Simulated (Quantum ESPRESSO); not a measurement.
# Magnetic state of TiAgHg2 from several starts

Aim: find out which collinear order of TiAgHg2 costs least.

Method: PBEsol; plane waves with GBRV 1.5 PBEsol potentials, no spin-orbit coupling, in Quantum ESPRESSO 7.5.

## Step 1: The starting structure

Symmetry: P4/mmm, No. 123, tetragonal system. The conventional cell has a = 4.150 Å, b = 4.150 Å, c = 4.060 Å, α = 90.00°, β = 90.00°, γ = 90.00°. Nearest to Ti lie 8 Hg at 2.90 Å and 4 Ag at 2.93 Å. Ag has 8 Hg at 2.90 Å and 4 Ti at 2.93 Å nearest. Hg has 4 Ti at 2.90 Å and 4 Ag at 2.90 Å and 4 Hg at 2.93 Å nearest. Farther neighbours are not listed.

Coordinates:

```cif
data_structure
_symmetry_space_group_name_H-M 'P4/mmm'
_symmetry_Int_Tables_number 123
_cell_length_a 4.1500
_cell_length_b 4.1500
_cell_length_c 4.0600
_cell_angle_alpha 90.000
_cell_angle_beta 90.000
_cell_angle_gamma 90.000
_cell_volume 69.92
loop_
_atom_site_label
_atom_site_type_symbol
_atom_site_symmetry_multiplicity
_atom_site_Wyckoff_symbol
_atom_site_fract_x
_atom_site_fract_y
_atom_site_fract_z
_atom_site_occupancy
Ti1 Ti 1 c 0.50000 0.50000 0.00000 1
Ag1 Ag 1 a 0.00000 0.00000 0.00000 1
Hg1 Hg 2 e 0.00000 0.50000 0.50000 1
```

The cell comes from the Crystallography Open Database.

## Step 2: Run 1 (ferro +)

The signs are those of the starting moments on the seeded atoms, the atoms that are given a moment.

pw.in

```
&CONTROL
  calculation = 'scf'
  prefix = 'pwscf'
  outdir = './tmp'
  pseudo_dir = './pseudo'
  disk_io = 'nowf'
  tprnfor = .true.
  tstress = .true.
/
&SYSTEM
  ibrav = 0
  nat = 4
  ntyp = 3
  ecutwfc = 40
  ecutrho = 280
  nbnd = 37
  occupations = 'smearing'
  smearing = 'fd'
  degauss = 0.00734986
  nspin = 2
  starting_magnetization(1) = 0.0833
  starting_magnetization(2) = 0
  starting_magnetization(3) = 0
/
&ELECTRONS
  conv_thr = 8d-09
  electron_maxstep = 150
  mixing_beta = 0.3
/
ATOMIC_SPECIES
Ti     47.8670 ti_pbesol_v1.4.uspp.F.UPF
Ag    107.8682 ag_pbesol_v1.4.uspp.F.UPF
Hg    200.5920 hg_pbesol_v1.uspp.F.UPF
CELL_PARAMETERS angstrom
   4.1500000000    0.0000000000    0.0000000000
   0.0000000000    4.1500000000    0.0000000000
   0.0000000000    0.0000000000    4.0600000000
ATOMIC_POSITIONS crystal
Ti      0.5000000000    0.5000000000    0.0000000000
Ag      0.0000000000    0.0000000000    0.0000000000
Hg      0.0000000000    0.5000000000    0.5000000000
Hg      0.5000000000    0.0000000000    0.5000000000
K_POINTS automatic
8 8 8 0 0 0
```

Run with:

```bash
$ OMP_NUM_THREADS=1 mpirun -n 4 pw.x -nk 4 -in pw.in > pw.out
```

Log:

```text
Program PWSCF v.7.5 starts

     Message from routine setup:
     using ibrav=0 with symmetry is DISCOURAGED, use correct ibrav instead

     K-points division:     npool     =       4
     Subspace diagonalization in iterative solution of the eigenvalue problem:

     G-vector sticks info
     --------------------
     sticks:   dense  smooth     PW     G-vecs:    dense   smooth      PW
     Sum        1369     777    241                37249    16079    2753

     Using Slab Decomposition

     bravais-lattice index     =            0
     lattice parameter (alat)  =       7.8424  a.u.
     unit-cell volume          =     471.8662 (a.u.)^3
     number of atoms/cell      =            4
     number of atomic types    =            3
     number of electrons       =        55.00
     number of Kohn-Sham states=           37
     kinetic-energy cutoff     =      40.0000  Ry
     charge density cutoff     =     280.0000  Ry
     scf convergence threshold =      8.0E-09
     mixing beta               =       0.3000
     number of iterations used =            8  plain     mixing
     Exchange-correlation= SLA  PW   PSX  PSC
                           (   1   4  10   8   0   0   0)

     celldm(1)=   7.842363  celldm(2)=   0.000000  celldm(3)=   0.000000
     celldm(4)=   0.000000  celldm(5)=   0.000000  celldm(6)=   0.000000

     crystal axes: (cart. coord. in units of alat)
               a(1) = (   1.000000   0.000000   0.000000 )
               a(2) = (   0.000000   1.000000   0.000000 )
               a(3) = (   0.000000   0.000000   0.978313 )

     reciprocal axes: (cart. coord. in units 2 pi/alat)
               b(1) = (  1.000000  0.000000  0.000000 )
               b(2) = (  0.000000  1.000000  0.000000 )
               b(3) = (  0.000000  0.000000  1.022167 )

     PseudoPot. # 1 for Ti read from file:
     ti_pbesol_v1.4.uspp.F.UPF
     Pseudo is Ultrasoft + core correction, Zval = 12.0
     Generated by new atomic code, or converted to UPF format
     Using radial grid of  851 points,  6 beta functions with:
                l(1) =   0
                l(2) =   0
                l(3) =   1
                l(4) =   1
                l(5) =   2
                l(6) =   2
     Q(r) pseudized with  6 coefficients,  rinner =    1.000   1.000   1.000
                                                       1.000   1.000

     PseudoPot. # 2 for Ag read from file:
     ag_pbesol_v1.4.uspp.F.UPF
     Pseudo is Ultrasoft + core correction, Zval = 19.0
     Generated by new atomic code, or converted to UPF format
     Using radial grid of  887 points,  6 beta functions with:
                l(1) =   0
                l(2) =   0
                l(3) =   1
                l(4) =   1
                l(5) =   2
                l(6) =   2
     Q(r) pseudized with  6 coefficients,  rinner =    1.300   1.300   1.300
                                                       1.300   1.300

     PseudoPot. # 3 for Hg read from file:
     hg_pbesol_v1.uspp.F.UPF
     Pseudo is Ultrasoft + core correction, Zval = 12.0
     Generated by new atomic code, or converted to UPF format
     Using radial grid of  985 points,  6 beta functions with:
                l(1) =   0
                l(2) =   0
                l(3) =   1
                l(4) =   1
                l(5) =   2
                l(6) =   2
     Q(r) pseudized with  8 coefficients,  rinner =    2.000   2.000   2.000
                                                       2.000   2.000

     atomic species   valence    mass     pseudopotential
     Ti               12.00    47.86700     Ti( 1.00)
     Ag               19.00   107.86820     Ag( 1.00)
     Hg               12.00   200.59200     Hg( 1.00)

     Starting magnetic structure
     atomic species   magnetization
     Ti              0.083
     Ag              0.000
     Hg              0.000

     16 Sym. Ops., with inversion, found

   Cartesian axes

     site n.     atom                  positions (alat units)
         1        Ti     tau(   1) = (   0.5000000   0.5000000   0.0000000  )
         2        Ag     tau(   2) = (   0.0000000   0.0000000   0.0000000  )
         3        Hg     tau(   3) = (   0.0000000   0.5000000   0.4891566  )
         4        Hg     tau(   4) = (   0.5000000   0.0000000   0.4891566  )

     number of k points=    75  Fermi-Dirac smearing, width (Ry)=  0.0073
                       cart. coord. in units 2pi/alat
        k(    1) = (   0.0000000   0.0000000   0.0000000), wk =   0.0019531
        k(    2) = (   0.0000000   0.0000000   0.1277709), wk =   0.0039062
        k(    3) = (   0.0000000   0.0000000   0.2555419), wk =   0.0039062
        k(    4) = (   0.0000000   0.0000000   0.3833128), wk =   0.0039062
        k(    5) = (   0.0000000   0.0000000  -0.5110837), wk =   0.0019531
        [... 70 further k-points ...]

     Dense  grid:    37249 G-vectors     FFT dimensions: (  45,  45,  45)

     Smooth grid:    16079 G-vectors     FFT dimensions: (  32,  32,  32)

     Check: negative core charge=   -0.000002
     Generating pointlists ...
     new r_m :   0.2885 (alat units)  2.2628 (a.u.) for type    1
     new r_m :   0.2885 (alat units)  2.2628 (a.u.) for type    2
     new r_m :   0.2885 (alat units)  2.2628 (a.u.) for type    3

     Initial potential from superposition of free atoms

     starting charge      53.4998, renormalised to      55.0000

     negative rho (up, down):  7.653E-04 6.455E-04
     Starting wfcs are   41 randomized atomic wfcs

     Self-consistent Calculation

     iteration #  1     ecut=    40.00 Ry     beta= 0.30
     Davidson diagonalization with overlap
     ethr =  1.00E-02,  avg # of iterations =  4.9

     total energy              =    -613.42947694 Ry
     estimated scf accuracy    <      38.15485886 Ry

     total magnetization       =     0.82 Bohr mag/cell
     absolute magnetization    =     0.83 Bohr mag/cell

     iteration #  2     ecut=    40.00 Ry     beta= 0.30
     Davidson diagonalization with overlap
     ethr =  1.00E-02,  avg # of iterations =  3.3

     total energy              =    -631.14771284 Ry
     estimated scf accuracy    <      15.88261476 Ry

     total magnetization       =     0.03 Bohr mag/cell
     absolute magnetization    =     0.06 Bohr mag/cell

     iteration #  3     ecut=    40.00 Ry     beta= 0.30
     Davidson diagonalization with overlap
     ethr =  1.00E-02,  avg # of iterations =  2.0

     total energy              =    -629.96798916 Ry
     estimated scf accuracy    <       6.02897703 Ry

     total magnetization       =     0.04 Bohr mag/cell
     absolute magnetization    =     0.05 Bohr mag/cell

     [... further iterations left out ...]

     iteration # 21     ecut=    40.00 Ry     beta= 0.30
     Davidson diagonalization with overlap
     ethr =  1.18E-08,  avg # of iterations =  2.2

     negative rho (up, down):  1.268E-04 1.611E-04

     total energy              =    -629.73054809 Ry
     estimated scf accuracy    <       0.00000002 Ry

     total magnetization       =    -0.01 Bohr mag/cell
     absolute magnetization    =     0.01 Bohr mag/cell

     iteration # 22     ecut=    40.00 Ry     beta= 0.30
     Davidson diagonalization with overlap
     ethr =  3.56E-11,  avg # of iterations =  5.6

     negative rho (up, down):  1.412E-04 1.478E-04

     total energy              =    -629.73055811 Ry
     estimated scf accuracy    <       0.00000154 Ry

     total magnetization       =     0.03 Bohr mag/cell
     absolute magnetization    =     0.03 Bohr mag/cell

     iteration # 23     ecut=    40.00 Ry     beta= 0.30
     Davidson diagonalization with overlap
     ethr =  3.56E-11,  avg # of iterations =  4.7

     negative rho (up, down):  1.454E-04 1.437E-04

     total energy              =    -629.73056285 Ry
     estimated scf accuracy    <       0.00000003 Ry

     total magnetization       =     0.01 Bohr mag/cell
     absolute magnetization    =     0.01 Bohr mag/cell

     iteration # 24     ecut=    40.00 Ry     beta= 0.30
     Davidson diagonalization with overlap
     ethr =  3.56E-11,  avg # of iterations =  3.3

     negative rho (up, down):  1.453E-04 1.437E-04

     Magnetic moment per site  (integrated on atomic sphere of radius R)
     atom   1 (R=0.289)  charge= 10.4296  magn= -0.0008
     atom   2 (R=0.289)  charge= 17.8148  magn= -0.0000
     atom   3 (R=0.289)  charge= 10.3396  magn= -0.0000
     atom   4 (R=0.289)  charge= 10.3396  magn= -0.0000

     End of self-consistent calculation

     Number of k-points >= 100: set verbosity='high' to print the bands.

     the Fermi energy is    15.9903 ev

!    total energy              =    -629.73056329 Ry
     estimated scf accuracy    <          1.4E-09 Ry
     smearing contrib. (-TS)   =      -0.01114159 Ry
     internal energy E=F+TS    =    -629.71942169 Ry

     The total energy is F=E-TS. E is the sum of the following terms:
     one-electron contribution =    -181.64132270 Ry
     hartree contribution      =     132.20683562 Ry
     xc contribution           =    -124.27937323 Ry
     ewald contribution        =    -456.00556138 Ry

     total magnetization       =    -0.00 Bohr mag/cell
     absolute magnetization    =     0.00 Bohr mag/cell

     convergence has been achieved in  24 iterations

     negative rho (up, down):  1.453E-04 1.437E-04

     Forces acting on atoms (cartesian axes, Ry/au):

     atom    1 type  1   force =     0.00000000    0.00000000    0.00000000
     atom    2 type  2   force =     0.00000000    0.00000000    0.00000000
     atom    3 type  3   force =     0.00000000    0.00000000    0.00000000
     atom    4 type  3   force =     0.00000000    0.00000000    0.00000000

     Total force =     0.000000     Total SCF correction =     0.000000

     Computing stress (Cartesian axis) and pressure

     negative rho (up, down):  1.453E-04 1.437E-04
          total   stress  (Ry/bohr**3)                   (kbar)     P=       74.49
   0.00055429   0.00000000   0.00000000           81.54        0.00        0.00
   0.00000000   0.00055429   0.00000000            0.00       81.54        0.00
   0.00000000   0.00000000   0.00041045            0.00        0.00       60.38

=------------------------------------------------------------------------------=
   JOB DONE.
=------------------------------------------------------------------------------=
```

Elapsed: 80 s, on 4 MPI ranks of Arm Neoverse V2, shared host; peak memory 0.62 GiB; 5.3 min of CPU time.

Spin moment in the atom's sphere by atom:

| atom | spin moment in the atom's sphere (μB) |
| --- | --- |
| Ti1 | -0.0008 |
| Ag2 | 0.0000 |
| Hg3 | 0.0000 |
| Hg4 | 0.0000 |

Read from the output:

| Item | Value |
| --- | --- |
| smearing term TS | 0.1516 eV |
| pressure | 7.449 GPa |
| magnetization | 0 μB |
| absolute magnetization | 0 μB |
| final state | non-magnetic |

(Part 1 of 2 ends here.)

[Logs and program files are shortened in this print: banners, set-up blocks, solver, clock and traceback lines can be left out without a mark of their own.]

[Logs are printed without paths, hosts, clocks, repeated set-up lines and the standing remarks that a program may print on its own settings, such as how far it seeks lower states.]

[Hosts, paths, dates, database ids (printed as entryN), source tags and the programs' standing remarks are cut or masked in the printed files.]

[Where a cell is said to come from a database of computed structures, the database is the Materials Project.]
